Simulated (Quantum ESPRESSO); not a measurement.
# In3GaP4 (ordered alloy, x = 0.25, cubic ordering, run in its primitive cell, cell built by hand): band edges, effective masses and transport, part 5 of 7

Aim: where do the bands of In3GaP4 (ordered alloy, x = 0.25, cubic ordering, run in its primitive cell, cell built by hand) have their extrema, how heavy are electrons and holes, and what Seebeck coefficient follows?

Quantum ESPRESSO 7.5; DFT PBEsol, scalar-relativistic, plane waves, GBRV ultrasoft pseudopotentials.

So far, gap on the ground-state mesh (eV): step 2 (a first look on a coarse mesh) 0.708; step 3 (relaxing cell and atoms, occupations fixed, SCF threshold …) 0.794. The relaxed cell has a = 5.752 Å (conventional setting).

The structure was built from a prototype and need not be the compound's stable phase.

### 6. Bands along a path

Eigenvalues along a path through the zone show the dispersion between the points of the mesh.

A path through the symmetry points, for the eye.

bands.in reads:

```
&control
  verbosity = 'high'
   calculation = 'bands'
   prefix = 'x'
   outdir = './tmp'
   pseudo_dir = './pseudo'
/
&system
  nbnd = 53
   ibrav = 0
   nat = 8
   ntyp = 3
   ecutwfc = 45.0
   ecutrho = 270.0
   occupations = 'fixed'
/
&electrons
  diago_full_acc = .true.
  diago_thr_init = 1.0d-9
   conv_thr = 1.0d-12
   mixing_beta = 0.7
   electron_maxstep = 100
/
ATOMIC_SPECIES
 Ga     69.7230  Ga.upf
 In    114.8180  In.upf
 P      30.9738  P.upf
CELL_PARAMETERS angstrom
     5.752143193    0.000000000    0.000000000
     0.000000000    5.752143193    0.000000000
     0.000000000    0.000000000    5.752143193
ATOMIC_POSITIONS crystal
 Ga     0.000000000   0.000000000   0.000000000
 In     0.000000000   0.500000000   0.500000000
 In     0.500000000   0.000000000   0.500000000
 In     0.500000000   0.500000000   0.000000000
 P      0.239053456   0.239053456   0.239053456
 P      0.239053456   0.760946544   0.760946544
 P      0.760946544   0.239053456   0.760946544
 P      0.760946544   0.760946544   0.239053456
K_POINTS crystal
 50
   0.000000000  0.000000000  0.000000000 1
   0.000000000  0.062500000  0.000000000 1
   0.000000000  0.125000000  0.000000000 1
   0.000000000  0.187500000  0.000000000 1
   0.000000000  0.250000000  0.000000000 1
   0.000000000  0.312500000  0.000000000 1
   0.000000000  0.375000000  0.000000000 1
   0.000000000  0.437500000  0.000000000 1
      [... 42 more points cut here ...]
```

Launch:

```bash
$ OMP_NUM_THREADS=1 mpirun -n 4 pw.x -nk 4 -in bands.in > bands.out
```

The log of the run:

```text
[banner, memory and clock lines left out]
Program PWSCF v.7.5

     Atomic positions and unit cell read from directory:
     ./tmp/x.save/

     Message from routine setup:
     using ibrav=0 with symmetry is DISCOURAGED, use correct ibrav instead

     G-vector sticks info

     bravais-lattice index     =            0
     lattice parameter (alat)  =      10.8700  a.u.
     unit-cell volume          =    1284.3567 (a.u.)^3
     number of atoms/cell      =            8
     number of atomic types    =            3
     number of electrons       =        78.00
     number of Kohn-Sham states=           53
     kinetic-energy cutoff     =      45.0000  Ry
     charge density cutoff     =     270.0000  Ry
     Exchange-correlation= SLA  PW   PSX  PSC
                           (   1   4  10   8   0   0   0)

     celldm(1)=  10.869975  celldm(2)=   0.000000  celldm(3)=   0.000000
     celldm(4)=   0.000000  celldm(5)=   0.000000  celldm(6)=   0.000000

     crystal axes: (cart. coord. in units of alat)
               a(1) = (   1.000000   0.000000   0.000000 )
               a(2) = (   0.000000   1.000000   0.000000 )
               a(3) = (   0.000000   0.000000   1.000000 )

     reciprocal axes: (cart. coord. in units 2 pi/alat)
               b(1) = (  1.000000  0.000000  0.000000 )
               b(2) = (  0.000000  1.000000  0.000000 )
               b(3) = (  0.000000  0.000000  1.000000 )

     PseudoPot. # 1 for Ga read from file:
     ./pseudo/Ga.upf
     Pseudo is Ultrasoft + core correction, Zval = 19.0
     Using radial grid of  871 points,  6 beta functions with:
                l(1) =   0
                l(2) =   0
                l(3) =   1
                l(4) =   1
                l(5) =   2
                l(6) =   2
     Q(r) pseudized with  8 coefficients,  rinner =    1.250   1.250   1.250
                                                       1.250   1.250

     PseudoPot. # 2 for In read from file:
     ./pseudo/In.upf
     Pseudo is Ultrasoft + core correction, Zval = 13.0
     Using radial grid of  889 points,  6 beta functions with:
                l(1) =   0
                l(2) =   0
                l(3) =   1
                l(4) =   1
                l(5) =   2
                l(6) =   2
     Q(r) pseudized with  6 coefficients,  rinner =    1.400   1.400   1.400
                                                       1.400   1.400

     PseudoPot. # 3 for P  read from file:
     ./pseudo/P.upf
     Pseudo is Ultrasoft + core correction, Zval =  5.0
     Using radial grid of  903 points,  6 beta functions with:
                l(1) =   0
                l(2) =   0
                l(3) =   1
                l(4) =   1
                l(5) =   2
                l(6) =   2
     Q(r) pseudized with  8 coefficients,  rinner =    1.300   1.300   1.300
                                                       1.300   1.300

     atomic species   valence    mass     pseudopotential
     Ga               19.00    69.72300     Ga( 1.00)
     In               13.00   114.81800     In( 1.00)
     P                 5.00    30.97380     P ( 1.00)

     24 Sym. Ops. (no inversion) found

   Cartesian axes

     site n.     atom                  positions (alat units)
         1        Ga     tau(   1) = (   0.0000000   0.0000000   0.0000000  )
         2        In     tau(   2) = (   0.0000000   0.5000000   0.5000000  )
         3        In     tau(   3) = (   0.5000000   0.0000000   0.5000000  )
         4        In     tau(   4) = (   0.5000000   0.5000000   0.0000000  )
         5        P      tau(   5) = (   0.2390535   0.2390535   0.2390535  )
         6        P      tau(   6) = (   0.2390535   0.7609465   0.7609465  )
         7        P      tau(   7) = (   0.7609465   0.2390535   0.7609465  )
         8        P      tau(   8) = (   0.7609465   0.7609465   0.2390535  )

   Crystallographic axes

     site n.     atom                  positions (cryst. coord.)
         1        Ga     tau(   1) = (  0.0000000  0.0000000  0.0000000  )
         2        In     tau(   2) = (  0.0000000  0.5000000  0.5000000  )
         3        In     tau(   3) = (  0.5000000  0.0000000  0.5000000  )
         4        In     tau(   4) = (  0.5000000  0.5000000  0.0000000  )
         5        P      tau(   5) = (  0.2390535  0.2390535  0.2390535  )
         6        P      tau(   6) = (  0.2390535  0.7609465  0.7609465  )
         7        P      tau(   7) = (  0.7609465  0.2390535  0.7609465  )
         8        P      tau(   8) = (  0.7609465  0.7609465  0.2390535  )

     number of k points=    50
                       cart. coord. in units 2pi/alat
        k(    1) = (   0.0000000   0.0000000   0.0000000), wk =   0.0400000
        k(    2) = (   0.0000000   0.0625000   0.0000000), wk =   0.0400000
        k(    3) = (   0.0000000   0.1250000   0.0000000), wk =   0.0400000
        k(    4) = (   0.0000000   0.1875000   0.0000000), wk =   0.0400000
        k(    5) = (   0.0000000   0.2500000   0.0000000), wk =   0.0400000
        k(    6) = (   0.0000000   0.3125000   0.0000000), wk =   0.0400000
        [...]

                       cryst. coord.
        k(    1) = (   0.0000000   0.0000000   0.0000000), wk =   0.0400000
        k(    2) = (   0.0000000   0.0625000   0.0000000), wk =   0.0400000
        k(    3) = (   0.0000000   0.1250000   0.0000000), wk =   0.0400000
        k(    4) = (   0.0000000   0.1875000   0.0000000), wk =   0.0400000
        k(    5) = (   0.0000000   0.2500000   0.0000000), wk =   0.0400000
        k(    6) = (   0.0000000   0.3125000   0.0000000), wk =   0.0400000
        [...]

     Dense  grid:    96177 G-vectors     FFT dimensions: (  60,  60,  60)

     Smooth grid:    52299 G-vectors     FFT dimensions: (  48,  48,  48)

     Dynamical RAM for                 wfc:       5.29 MB

     Dynamical RAM for     wfc (w. buffer):       5.29 MB

     Dynamical RAM for           str. fact:       4.40 MB

     Dynamical RAM for           local pot:       0.00 MB

     Dynamical RAM for          nlocal pot:      14.39 MB

     Dynamical RAM for                qrad:       3.96 MB

     Dynamical RAM for          rho,v,vnew:       9.35 MB

     Dynamical RAM for           G-vectors:       5.90 MB

     Dynamical RAM for          h,s,v(r/c):       0.51 MB

     Dynamical RAM for          <psi|beta>:       0.12 MB

     Dynamical RAM for                 psi:      10.59 MB

     Dynamical RAM for                hpsi:      10.59 MB

     Dynamical RAM for                spsi:      10.59 MB

     Dynamical RAM for      wfcinit/wfcrot:      10.65 MB

     Dynamical RAM for           addusdens:      70.81 MB

     The potential is recalculated from file :
     ./tmp/x.save/charge-density

     Starting wfcs are   55 randomized atomic wfcs

     Band Structure Calculation
     Davidson diagonalization with overlap

     Computing kpt #:     1  of    13 on this pool

     Computing kpt #:     2  of    13 on this pool

     Computing kpt #:     3  of    13 on this pool

     Computing kpt #:     4  of    13 on this pool

     Computing kpt #:     5  of    13 on this pool

     Computing kpt #:     6  of    13 on this pool

     Computing kpt #:     7  of    13 on this pool

     Computing kpt #:     8  of    13 on this pool

     Computing kpt #:     9  of    13 on this pool

     Computing kpt #:    10  of    13 on this pool

     Computing kpt #:    11  of    13 on this pool

     Computing kpt #:    12  of    13 on this pool

     Computing kpt #:    13  of    13 on this pool

     ethr =  1.00E-09,  avg # of iterations = 61.6

     End of band structure calculation

          k = 0.0000 0.0000 0.0000 (  6619 PWs)   bands (ev):

   -86.8109 -86.8109 -86.8109  -7.4568  -7.4568  -7.4568  -7.3487  -7.3487
    -7.1640  -7.1640  -7.1640  -6.9976  -6.9976  -6.9976  -6.9591  -6.9261
    -6.9261  -6.9261  -6.9044  -6.9044  -6.8780  -6.8780  -6.8290  -4.6979
    -2.1119  -2.1119  -2.1119   0.5457   1.3047   1.3047   4.5520   4.5520
     4.5520   4.7804   4.7804   4.7804   7.1119   7.1119   7.1119   7.9061
     8.7576   8.7576   8.7576   9.0929   9.0929   9.3892  11.1140  11.1140
    11.1140  15.3854  16.3303  16.3303  16.6620

          k = 0.0000 0.0625 0.0000 (  6575 PWs)   bands (ev):

   -86.8109 -86.8109 -86.8107  -7.4565  -7.4565  -7.4565  -7.3487  -7.3486
    -7.1637  -7.1630  -7.1630  -6.9989  -6.9976  -6.9976  -6.9582  -6.9275
    -6.9275  -6.9262  -6.9042  -6.9035  -6.8785  -6.8779  -6.8295  -4.6822
    -2.1643  -2.1086  -2.1086   0.5746   1.3118   1.3484   4.5252   4.5403
     4.5403   4.7434   4.7764   4.7764   6.8893   7.0753   7.0753   8.1242
     8.7590   8.8211   8.8211   9.1290   9.1636   9.4502  11.0604  11.1718
    11.1718  15.4530  16.1286  16.2637  16.4817

          k = 0.0000 0.1250 0.0000 (  6575 PWs)   bands (ev):

   -86.8108 -86.8108 -86.8108  -7.4557  -7.4556  -7.4556  -7.3485  -7.3484
    -7.1631  -7.1610  -7.1610  -7.0029  -6.9980  -6.9980  -6.9558  -6.9317
    -6.9317  -6.9265  -6.9039  -6.9011  -6.8802  -6.8780  -6.8311  -4.6354
    -2.3080  -2.0992  -2.0992   0.6428   1.3324   1.4841   4.4510   4.4895
[...]
11.3371  15.5708  15.7001  15.9722  16.0660

          k = 0.0000 0.1875 0.0000 (  6547 PWs)   bands (ev):

[...]
4.3923   4.4968   4.8444   4.8444   6.0277   6.8026   6.8026   8.7928
     8.9425   9.3064   9.3064   9.3917   9.6784   9.8922  10.7055  11.5903
    11.5903  15.2069  15.3690  15.4637  15.4637

     [... levels at further points cut ...]
          k = 0.5000 0.5000 0.0000 (  6536 PWs)   bands (ev):

   -86.8107 -86.8107 -86.8107  -7.4486  -7.4445  -7.4445  -7.3483  -7.3458
    -7.1728  -7.1034  -7.0989  -7.0989  -6.9916  -6.9916  -6.9835  -6.9831
    -6.9812  -6.9020  -6.9008  -6.9008  -6.8722  -6.8676  -6.8676  -3.2150
    -2.9512  -2.9512  -2.8530   1.8343   2.1323   2.2715   2.2715   4.0194
     4.0194   4.1668   4.2441   5.8949   5.8949   6.0182   6.3704   9.7894
     9.7914  10.3662  10.3662  12.0227  12.0287  12.0287  12.2544  12.5687
    12.5687  12.6025  12.7807  12.9812  12.9908

     XML data file, pseudopotentials, collected wavefunctions
```

It took 1.9 min on 4 MPI ranks of Arm Neoverse V2, shared host; peak memory 0.14 GiB; 7.5 min of CPU time.

Electronic bands along the path, in eV, zero at the Fermi or highest occupied level of the dense run; v1 is the highest filled band, c1 the lowest empty one:

| point | v4 | v3 | v2 | v1 | c1 | c2 | c3 | c4 |
| --- | --- | --- | --- | --- | --- | --- | --- | --- |
| Γ | -2.33 | 0.00 | 0.00 | 0.00 | 0.79 | 1.65 | 1.65 | 1.65 |
| halfway | -2.17 | -1.54 | -0.52 | -0.52 | 1.74 | 2.19 | 2.51 | 2.58 |
| X | -1.63 | -1.63 | -1.30 | -1.30 | 2.25 | 2.29 | 3.06 | 3.33 |
| halfway | -1.97 | -1.95 | -1.15 | -1.01 | 3.03 | 3.19 | 3.25 | 3.36 |
| M | -1.22 | -1.22 | -1.09 | -0.74 | 2.68 | 2.68 | 3.25 | 3.25 |
| halfway | -2.11 | -2.01 | -1.11 | -0.22 | 2.08 | 2.47 | 2.69 | 2.90 |
| Γ | -2.33 | 0.00 | 0.00 | 0.00 | 0.79 | 1.65 | 1.65 | 1.65 |
| halfway | -1.89 | -1.72 | -0.55 | -0.55 | 1.67 | 2.43 | 2.43 | 2.55 |
| R | -0.90 | -0.90 | -0.78 | -0.78 | 1.04 | 1.55 | 1.55 | 1.55 |
| halfway | -1.48 | -1.36 | -1.33 | -1.08 | 2.23 | 2.58 | 3.14 | 3.21 |
| X | -1.63 | -1.63 | -1.30 | -1.30 | 2.25 | 2.29 | 3.06 | 3.33 |
| jump to R | -0.90 | -0.90 | -0.78 | -0.78 | 1.04 | 1.55 | 1.55 | 1.55 |
| halfway | -1.18 | -1.18 | -1.01 | -0.75 | 1.98 | 2.32 | 2.52 | 2.52 |
| M | -1.22 | -1.22 | -1.09 | -0.74 | 2.68 | 2.68 | 3.25 | 3.25 |

On this path the gap is direct, 0.79 eV, with the valence top at Γ and the conduction bottom at Γ.

(Part 5 of 7 ends here.)

[Launcher and loader lines and one remark on files are left out of these logs.]

[Logs are printed without paths, hosts, clocks, repeated set-up lines and the standing remarks that a program may print on its own settings, such as how far it seeks lower states.]

[Hosts, paths, dates, database ids (printed as entryN), source tags and the programs' standing remarks are cut or masked in the printed files.]
